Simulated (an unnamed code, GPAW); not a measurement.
# Ballistic transport through a Na chain with two Fe atoms in line, from relaxation to T(E)

How well does a Na chain with two Fe atoms in line conduct once its atoms have relaxed, and how much do cheaper levels lose?

Method: unnamed-code plane waves; relaxation of the junction with the lead ends held, in the first sound run; inputs show where later runs differ, in GPAW 26.7.0 and the unnamed code.

Most raw output is cut from this account.

**1. Set-up**

The cell holds 16 atoms: 14 Na and 2 Fe. Cell: a = 9.000 Å, b = 9.000 Å, c = 50.558 Å, α = 90.0°, β = 90.0°, γ = 90.0°. Regions: left lead, 7 atoms (7 Na); channel, 2 atoms (2 Fe); right lead, 7 atoms (7 Na). Vacuum lies along a and b. The structure is stacked along c, and the current runs across the ab planes.

**2. Relaxation**

Transmission follows bond lengths closely, so the atoms between the held lead ends are relaxed first, from a slightly shaken start that lets symmetry break.

Input file input.yaml:

```yaml
crystal:
  lattice:
    - [9.0, 0.0, 0.0]
    - [0.0, 9.0, 0.0]
    - [0.0, 0.0, 50.558]
  atoms:
    - { symbol: Na, position: [0.5, 0.5, 0.0326357846] }
    - { symbol: Na, position: [0.5, 0.5, 0.0979073539] }
    - { symbol: Na, position: [0.5, 0.5, 0.1631789232] }
    - { symbol: Na, position: [0.5, 0.5, 0.2284504925] }
    - { symbol: Na, position: [0.5, 0.5, 0.2937220618] }
    - { symbol: Na, position: [0.4980175877, 0.5021026116, 0.3596103608] }
    - { symbol: Na, position: [0.5034364058, 0.506059487, 0.4240366375] }
    - { symbol: Fe, position: [0.501813924, 0.4987792611, 0.4768039587], spin: 3.0 }
    - { symbol: Fe, position: [0.4976538029, 0.5004538745, 0.5218075232], spin: 3.0 }
    - { symbol: Na, position: [0.4993617633, 0.5037341669, 0.5760732931] }
    - { symbol: Na, position: [0.5019078122, 0.5011504081, 0.6409023641] }
    - { symbol: Na, position: [0.5, 0.5, 0.7062779382] }
    - { symbol: Na, position: [0.5, 0.5, 0.7715495075] }
    - { symbol: Na, position: [0.5, 0.5, 0.8368210768] }
    - { symbol: Na, position: [0.5, 0.5, 0.9020926461] }
    - { symbol: Na, position: [0.5, 0.5, 0.9673642154] }
magnetization:
  spin_polarized: true
kpoints:
  mp_grid: { grid: [1, 1, 2] }
hamiltonian:
  xc: pbe
scf:
  occupations: { method: fermi_dirac, width: 0.1 }
relax:
  f_tol: 0.03
  max_steps: 80
  constraints: [{ sites: [0, 1, 2, 3, 4, 11, 12, 13, 14, 15] }]
```

The run is started by

```sh
$ dft run input.yaml --threads 4 --pin off --max-ram 8192MiB --backend cpu --events-out ev --progress --plain --runs-dir out
```

The job ended after 19 min (4 threads of AMD EPYC 7R43, shared host; peak memory 6.6 GiB; 71 min of CPU time).

Relaxation path (22 of 25):

```csv
step,energy less that of the first step (eV),largest force component (eV/Å)
1,0.0000,2.1381
2,-0.2110,1.4024
3,-0.3107,0.4357
4,-0.3210,0.2189
6,-0.3487,0.1163
7,-0.3650,0.0906
8,-0.3807,0.0938
9,-0.3895,0.0308
10,-0.3930,0.0107
11,-0.3967,0.1039
12,-0.3995,0.1354
14,-0.4048,0.1685
15,-0.4071,0.1362
16,-0.4086,0.0663
17,-0.4098,0.0097
18,-0.4098,0.0097
19,-0.4107,0.0958
20,-0.4115,0.1164
22,-0.4135,0.0607
23,-0.4176,0.0359
24,-0.4221,0.0172
25,-0.4266,0.0245
```

The atoms that moved most (Å):

```csv
atom,dx,dy,dz,length
Fe8,-1.137,-0.478,-0.595,1.369
Fe9,-0.196,-0.153,-1.048,1.077
Na6,-0.794,-0.407,0.135,0.903
Na7,0.762,0.172,-0.051,0.782
Na10,-0.173,-0.180,-0.705,0.748
Na11,-0.103,-0.094,-0.298,0.329
```

This step gave:

```yaml
free_energy: -29756.6163 eV
smearing_term_ts: 0.3197 eV
total_moment: 6.306 μB
absolute_magnetization: 9.105 μB
symmetry_operations: 1
```

Site moment by atom:

```csv
atom,site moment (μB)
Na1,0.00
Na2,0.00
Na3,0.00
Na4,0.00
Na5,-0.01
Na6,0.00
Na7,-0.03
Fe8,2.73
Fe9,2.77
Na10,-0.01
Na11,0.00
Na12,-0.01
Na13,0.00
Na14,0.00
Na15,0.00
Na16,0.00
```

The relaxation lowered the energy of the cell by 0.427 eV.

**3. Plane-wave reference (PBE)**

Plane waves give the reference curve, free of the bias of atom-centred orbitals.

This step: unnamed-code plane waves; Landauer transmission by layers, zero bias (unnamed code).

Input file input.yaml:

```yaml
crystal:
  lattice:
    - [9.0, 0.0, 0.0]
    - [0.0, 9.0, 0.0]
    - [0.0, 0.0, 50.558]
  atoms:
    - { symbol: Na, position: [0.5, 0.5, 0.0326357846] }
    - { symbol: Na, position: [0.5, 0.5, 0.0979073539] }
    - { symbol: Na, position: [0.5, 0.5, 0.1631789232] }
    - { symbol: Na, position: [0.5, 0.5, 0.2284504925] }
    - { symbol: Na, position: [0.5, 0.5, 0.2937220618] }
    - { symbol: Na, position: [0.4097424805, 0.4568787452, 0.3622851091] }
    - { symbol: Na, position: [0.5880506194, 0.525119365, 0.4230248005] }
    - { symbol: Fe, position: [0.3754549131, 0.4457040765, 0.4650450709], spin: 3.0 }
    - { symbol: Fe, position: [0.4758286839, 0.4834306196, 0.5010842789], spin: 3.0 }
    - { symbol: Na, position: [0.4801098025, 0.4837441512, 0.5621341016] }
    - { symbol: Na, position: [0.4905014922, 0.490690234, 0.635008489] }
    - { symbol: Na, position: [0.5, 0.5, 0.7062779382] }
    - { symbol: Na, position: [0.5, 0.5, 0.7715495075] }
    - { symbol: Na, position: [0.5, 0.5, 0.8368210768] }
    - { symbol: Na, position: [0.5, 0.5, 0.9020926461] }
    - { symbol: Na, position: [0.5, 0.5, 0.9673642154] }
magnetization:
  spin_polarized: true
kpoints:
  mp_grid: { grid: [1, 1, 2] }
hamiltonian:
  xc: pbe
scf:
  occupations: { method: fermi_dirac, width: 0.1 }
output:
  transmission:
    leads: [[0, 1]]
    e_range: [-2, 2]
    de: 0.025
    kmesh: [1, 1]
    reduced_basis: true
  write_potential: true
  write_density: true
  volumetric_format: npy
  elf: true
```

It took 12 min on 4 threads; peak memory 6.8 GiB; 29 min of CPU time.

Numbers from this step:

| Quantity | Value |
| --- | --- |
| free energy | -29756.6169 eV |
| smearing term TS | 0.3199 eV |
| absolute magnetization | 9.101 μB |
| lead level | 0 eV from the Fermi level |
| transmission at the Fermi level, spin up | 0.1009 |
| transmission at the Fermi level, spin down | 0.1610 |
| lead channels, spin up | 1 |
| lead channels, spin down | 1 |
| step of the potential along the lead | 4 meV |
| offset of the lead | 0 Å |
| filling of the lead less its bulk value, in size | 12.5 meV |
| conductance | 0.1457 G₀ |

Each spin. Table of transmission, zone mean by energy, zero at the Fermi level:

```csv
energy (eV),"T, spin up","T, spin down"
-2.000,0,0
-1.900,0,0
-1.800,0,0
-1.700,0,0
-1.600,0,0
-1.500,0,0
-1.400,0,0
-1.300,0,0
-1.200,0,0
-1.100,0,0
-1.000,0,0
-0.900,0,0
-0.800,0.158,0.0590
-0.700,0.246,5.0e-4
-0.600,0.274,0.494
-0.500,0.327,0.893
-0.400,0.606,0.935
-0.375,0.626,0.913
-0.300,0.413,0.945
-0.200,0.134,0.502
-0.100,0.0796,0.179
0.000,0.101,0.161
0.100,0.235,0.309
0.200,0.600,0.831
0.250,0.740,0.994
0.300,0.771,0.932
0.400,0.637,0.913
0.500,0.457,0.947
0.600,0.382,0.939
0.700,0.348,0.966
0.800,0.190,0.947
0.900,7.7e-5,0.936
1.000,0.212,0.957
1.025,0.298,0.979
1.100,0.521,0.801
1.200,0.691,0.726
1.300,0.774,0.0164
1.400,0.851,5.3e-4
1.500,0.953,0.147
1.600,0.996,0.988
1.700,0.777,0.888
1.800,0.767,1.01
1.900,0.986,1.23
1.950,1.04,1.40
2.000,0.999,1.64
```

Each spin. The open channels, zone mean by energy, zero at the Fermi level:

```csv
energy (eV),"channels, spin up","channels, spin down"
-1.000,0,0
-0.800,1,1
-0.600,1,1
-0.400,1,1
-0.200,1,1
0.000,1,1
0.200,1,1
0.400,1,1
0.600,1,1
0.800,1,1
1.000,1,1
1.200,1,1
1.400,1,1
1.600,1,1
1.800,3,3
2.000,3,3
```

At 0.0000 eV from the Fermi level; k in fractions of b1, b2; points that symmetry leaves. k resolved, by row:

```csv
spin,k1,k2,weight,t_junction_0,channels_crystal_0
up,0,0,1,0.1008,1
dn,0,0,1,0.161,1
```

Crystal 0, spin up, k parallel (0, 0); distinct values, listed up to 1.5 1/Å. The Im kz of the slowest decaying states by energy, zero at the Fermi level:

```csv
energy (eV),decay 1 (Å⁻¹),decay 2 (Å⁻¹),decay 3 (Å⁻¹),decay 4 (Å⁻¹)
-2.0000,0.529,1.02,1.08,1.16
-1.7500,0.467,0.982,1.05,1.13
-1.5000,0.394,0.946,1.02,1.10
-1.2500,0.303,0.909,0.989,1.07
-1.0000,0.168,0.871,0.957,1.04
-0.7500,0.831,0.923,1.01,1.15
-0.5000,0.789,0.888,0.976,1.13
-0.2500,0.744,0.851,0.941,1.10
0.0000,0.697,0.813,0.906,1.07
0.2500,0.646,0.773,0.869,1.03
0.5000,0.591,0.730,0.830,1.00
0.7500,0.530,0.685,0.790,0.969
1.0000,0.462,0.462,0.636,0.747
1.2500,0.381,0.583,0.702,0.899
1.5000,0.277,0.525,0.653,0.861
1.7500,0.0937,0.459,0.601,0.822
2.0000,0.382,0.544,0.781,0.858
```

Crystal 0, spin up, k parallel (0, 0). Re kz of states that move upwards against energy, zero at the Fermi level:

```csv
energy (eV),channel 1 (Å⁻¹),channel 2 (Å⁻¹),channel 3 (Å⁻¹)
-0.900,-,-,-
-0.800,0.151,-,-
-0.700,0.220,-,-
-0.600,0.272,-,-
-0.500,0.316,-,-
-0.400,0.355,-,-
-0.300,0.389,-,-
-0.200,0.421,-,-
-0.100,0.451,-,-
0.000,0.479,-,-
0.100,0.506,-,-
0.200,0.531,-,-
0.300,0.556,-,-
0.400,0.579,-,-
0.500,0.601,-,-
0.600,0.623,-,-
0.700,0.644,-,-
0.800,0.665,-,-
0.900,0.685,-,-
1.000,0.705,-,-
1.100,0.724,-,-
1.200,0.743,-,-
1.300,0.761,-,-
1.400,0.780,-,-
1.500,0.798,-,-
1.600,0.816,-,-
1.700,0.834,-,-
1.800,0.0696,0.0696,0.853
1.900,0.179,0.179,0.872
2.000,0.243,0.243,0.893
```

Crystal 0, spin dn, k parallel (0, 0); distinct values, listed up to 1.5 1/Å. Table of Im kz of the slowest decaying states by energy, zero at the Fermi level:

```csv
energy (eV),decay 1 (Å⁻¹),decay 2 (Å⁻¹),decay 3 (Å⁻¹),decay 4 (Å⁻¹)
-2.000,0.529,1.02,1.08,1.16
-1.800,0.479,0.988,1.06,1.14
-1.600,0.424,0.960,0.960,1.03
-1.400,0.360,0.931,1.01,1.09
-1.200,0.281,0.902,0.982,1.07
-1.000,0.167,0.871,0.956,1.04
-0.800,0.839,0.930,1.01,1.16
-0.600,0.806,0.902,0.989,1.14
-0.400,0.771,0.873,0.962,1.11
-0.200,0.735,0.844,0.934,1.09
0.000,0.697,0.813,0.906,1.07
0.200,0.656,0.781,0.876,1.04
0.400,0.613,0.747,0.846,1.02
0.600,0.567,0.712,0.814,0.989
0.800,0.517,0.675,0.781,0.962
1.000,0.461,0.636,0.747,0.934
1.200,0.397,0.594,0.711,0.906
1.400,0.322,0.549,0.673,0.876
1.600,0.221,0.499,0.633,0.846
1.800,0.444,0.590,0.814,0.889
2.000,0.381,0.543,0.781,0.858
```

Crystal 0, spin dn, k parallel (0, 0). The Re kz of states that move upwards by energy, zero at the Fermi level:

```csv
energy (eV),channel 1 (Å⁻¹),channel 2 (Å⁻¹),channel 3 (Å⁻¹)
-0.900,-,-,-
-0.800,0.152,-,-
-0.700,0.221,-,-
-0.600,0.273,-,-
-0.500,0.317,-,-
-0.400,0.355,-,-
-0.300,0.390,-,-
-0.200,0.422,-,-
-0.100,0.452,-,-
0.000,0.480,-,-
0.100,0.506,-,-
0.200,0.532,-,-
0.300,0.556,-,-
0.400,0.579,-,-
0.500,0.602,-,-
0.600,0.624,-,-
0.700,0.645,-,-
0.800,0.665,-,-
0.900,0.685,-,-
1.000,0.705,-,-
1.100,0.724,-,-
1.200,0.743,-,-
1.300,0.762,-,-
1.400,0.780,-,-
1.500,0.798,-,-
1.600,0.816,-,-
1.700,0.834,-,-
1.800,0.0735,0.0735,0.853
1.900,0.181,0.181,0.872
2.000,0.245,0.245,0.893
```

The electrostatic potential energy of an electron (with the applied field's), less the Fermi level, planar mean oscillates, so the rows of the table below give means over windows of 3.3 Å about each position, cut where the curve ends. Its first 14 maxima inside the range that stand out by 2 % of the span (Å: eV): 3.4: 2.90, 6.6: 2.90, 10.0: 2.89, 13.2: 2.89, 16.6: 2.86, 19.8: 2.64, 22.5: 2.50, 24.4: 2.76, 26.7: 3.13, 30.3: 2.93, 33.8: 2.95, 37.4: 2.90, 40.6: 2.89, 44.0: 2.90. Its first 14 minima: 1.7: 1.57, 4.9: 1.57, 8.3: 1.56, 11.5: 1.57, 14.9: 1.51, 18.3: 1.47, 21.3: 1.43, 23.5: 1.51, 25.3: 1.71, 28.4: 1.55, 32.2: 1.55, 35.7: 1.54, 39.0: 1.57, 42.3: 1.56.

The electrostatic potential energy of an electron (with the applied field's), less the Fermi level, planar mean by z; means over each step:

z (Å), electrostatic potential energy of an electron (with the applied field's), less the Fermi level, planar mean (eV) and a bar from the least value:
```
     1.65       2.44 ##########################
     4.95       2.44 ##########################
     8.25       2.44 #########################
    11.55       2.44 #########################
    14.85       2.40 ######################
    18.15       2.33 ###############
    21.45       2.18 ##
    24.75       2.15 
    28.05       2.49 ##############################
    31.35       2.44 ##########################
    34.65       2.48 ############################
    37.95       2.44 ##########################
    41.25       2.44 #########################
    44.55       2.44 ##########################
    47.85       2.44 ##########################
```

The valence density, planar mean (density) oscillates, so the rows of the table below give means over windows of 3.23 Å about each position, cut where the curve ends. Its first 14 maxima inside the range that stand out by 2 % of the span (Å: e/Å³): 1.7: 0.141, 4.9: 0.141, 8.3: 0.141, 11.5: 0.141, 14.9: 0.141, 18.3: 0.139, 21.3: 0.141, 23.5: 0.233, 25.3: 0.233, 28.4: 0.139, 32.2: 0.139, 35.7: 0.141, 39.0: 0.141, 42.3: 0.141. Its first 14 minima: 3.2: 0.00434, 6.6: 0.00437, 9.8: 0.00432, 13.3: 0.00443, 16.4: 0.00395, 19.9: 0.00425, 22.3: 0.0107, 24.4: 0.0296, 27.4: 0.00482, 29.9: 0.00351, 34.1: 0.00377, 37.2: 0.00442, 40.7: 0.00432, 44.0: 0.00437.

Valence density, planar mean against z; means over each step:

```csv
z (Å),density (e/Å³),rho spin (e/Å³)
1.61,0.0343,-2.3e-5
4.84,0.0343,5.4e-5
8.07,0.0343,-1.1e-4
11.30,0.0343,1.3e-4
14.53,0.0342,-2.5e-4
17.76,0.0343,2.8e-4
20.99,0.0357,5.5e-5
24.22,0.116,0.0226
27.45,0.0381,0.00194
30.68,0.0267,-8.8e-4
33.91,0.0193,7.0e-4
37.14,0.0321,-6.1e-4
40.37,0.0325,5.2e-4
43.60,0.0329,-4.9e-4
46.83,0.0333,4.5e-4
50.06,0.0509,-3.0e-4
```

Spin density in the ca plane at fractional y = 0.483, with atoms of Na and Fe within 0.2 Å of it.

Values in e/Å³, 13 rows by 16 columns, each cell a mean:
```
0.0 0.0 0.0 0.0 0.0 0.0 0.0 0.0 0.0 0.0 0.0 0.0 0.0 0.0 0.0 0.0
0.0 0.0 0.0 0.0 0.0 0.0 0.0 0.0 0.0 0.0 0.0 0.0 0.0 0.0 0.0 0.0
0.0 0.0 0.0 0.0 0.0 0.0 0.0 0.0 0.0 0.0 0.0 0.0 0.0 0.0 0.0 0.0
0.0 0.0 0.0 0.0 0.0 0.0 0.0 0.0 0.0 0.0 0.0 0.0 0.0 0.0 0.0 0.0
0.0 0.0 0.0 0.0 0.0 0.0 0.0 0.0 0.0 0.0 0.0 0.0 0.0 0.0 0.0 0.0
0.0 0.0 0.0 0.0 0.0 0.0 0.0 0.0 0.0 0.0 0.2 0.2 0.0 0.0 0.0 0.0
0.0 0.0 0.0 0.0 0.0 0.0 0.0 0.0 0.0 0.0 1.5 2.0 0.1 0.0 0.0 0.0
0.0 0.0 0.0 0.0 0.0 0.0 0.0 0.0 0.4 1.1 0.4 0.7 0.0 0.0 0.0 0.0
0.0 0.0 0.0 0.0 0.0 0.0 0.0 0.0 0.3 1.1 0.0 0.0 0.0 0.0 0.0 0.0
0.0 0.0 0.0 0.0 0.0 0.0 0.0 0.0 0.1 0.1 0.0 0.0 0.0 0.0 0.0 0.0
0.0 0.0 0.0 0.0 0.0 0.0 0.0 0.0 0.0 0.0 0.0 0.0 0.0 0.0 0.0 0.0
0.0 0.0 0.0 0.0 0.0 0.0 0.0 0.0 0.0 0.0 0.0 0.0 0.0 0.0 0.0 0.0
0.0 0.0 0.0 0.0 0.0 0.0 0.0 0.0 0.0 0.0 0.0 0.0 0.0 0.0 0.0 0.0
```
Columns run along c (16.0 Å, from fractional 0.29 to 0.60 of the cell), rows up along a (9.0 Å). Atoms in or near the plane, at fractional coordinates: Na at (0.29, 0.50), Fe at (0.50, 0.48), Na at (0.56, 0.48).

Electrostatic potential energy in the ca plane at fractional y = 0.483, with atoms of Na and Fe within 0.2 Å of it. With pseudopotentials it is smooth inside the atoms' cores, unlike the true potential.

Ten even steps from '0' (-42 eV) to '9' (1 eV), each cell a mean:
```
99999999999999999999999999999999999999999999
99999999999999999999999999999999999999999999
99999999999999999999999999999999999999999999
99999999999999999999999999999999999999999999
99999999999999999999999999999999999999999999
99999999999999999999999999999999999999999999
99999999999999999988899999999999999999999999
99999999999999999877789999999999999999999999
98899999999999998742478999999999999999999999
77789999999999998720168999999878999998888999
31378999999999998741379999996323799987447899
00058999988789999876789999983000489973004899
10168999873368999998999866772000389972003899
64689999840037999999998510264001589985126899
88899999840037999999998300057546899998778999
99999999874478999999998400058989999999889999
99999999988889999999999743589999999999999999
99999999999999999999999888899999999999999999
99999999999999999999999999999999999999999999
99999999999999999999999999999999999999999999
99999999999999999999999999999999999999999999
99999999999999999999999999999999999999999999
99999999999999999999999999999999999999999999
99999999999999999999999999999999999999999999
```
Columns run along c (16.0 Å, from fractional 0.29 to 0.60 of the cell; values clipped at the 3rd and 97th percentile), rows up along a (9.0 Å). Atoms in or near the plane, at fractional coordinates: Na at (0.29, 0.50), Fe at (0.50, 0.48), Na at (0.56, 0.48).

Valence density in the ca plane at fractional y = 0.483, with atoms of Na and Fe within 0.2 Å of it. It is the smooth field of the valence electrons, not physical close to the nuclei.

Values in e/Å³, 13 rows by 16 columns, each cell a mean:
```
 0  0  0  0  0  0  0  0  0  0  0  0  0  0  0  0
 0  0  0  0  0  0  0  0  0  0  0  0  0  0  0  0
 0  0  0  0  0  0  0  0  0  0  0  0  0  0  0  0
 0  0  0  0  0  0  0  0  0  0  0  0  0  0  0  0
 0  0  0  0  0  0  1  1  0  0  0  0  0  0  0  0
 2  0  0  0  0  0  2  3  0  0  1  1  0  0  1  0
10  1  0  1  1  0  0  0  0  0  8 11  0  4  8  0
 1  0  0  4  5  0  0  0  2  6  3  3  0  1  2  0
 0  0  0  1  1  0  0  0  1  5  0  0  0  0  0  0
 0  0  0  0  0  0  0  0  0  0  0  0  0  0  0  0
 0  0  0  0  0  0  0  0  0  0  0  0  0  0  0  0
 0  0  0  0  0  0  0  0  0  0  0  0  0  0  0  0
 0  0  0  0  0  0  0  0  0  0  0  0  0  0  0  0
```
Columns run along c (16.0 Å, from fractional 0.29 to 0.60 of the cell), rows up along a (9.0 Å). Atoms in or near the plane, at fractional coordinates: Na at (0.29, 0.50), Fe at (0.50, 0.48), Na at (0.56, 0.48).

T at the Fermi level is 0.131 of 1 open channels a spin.

(Part 1 of 2 ends here.)

[Logs are printed without paths, hosts, clocks, repeated set-up lines and the standing remarks that a program may print on its own settings, such as how far it seeks lower states.]

[Hosts, paths, dates, database ids (printed as entryN), source tags and the programs' standing remarks are cut or masked in the printed files.]
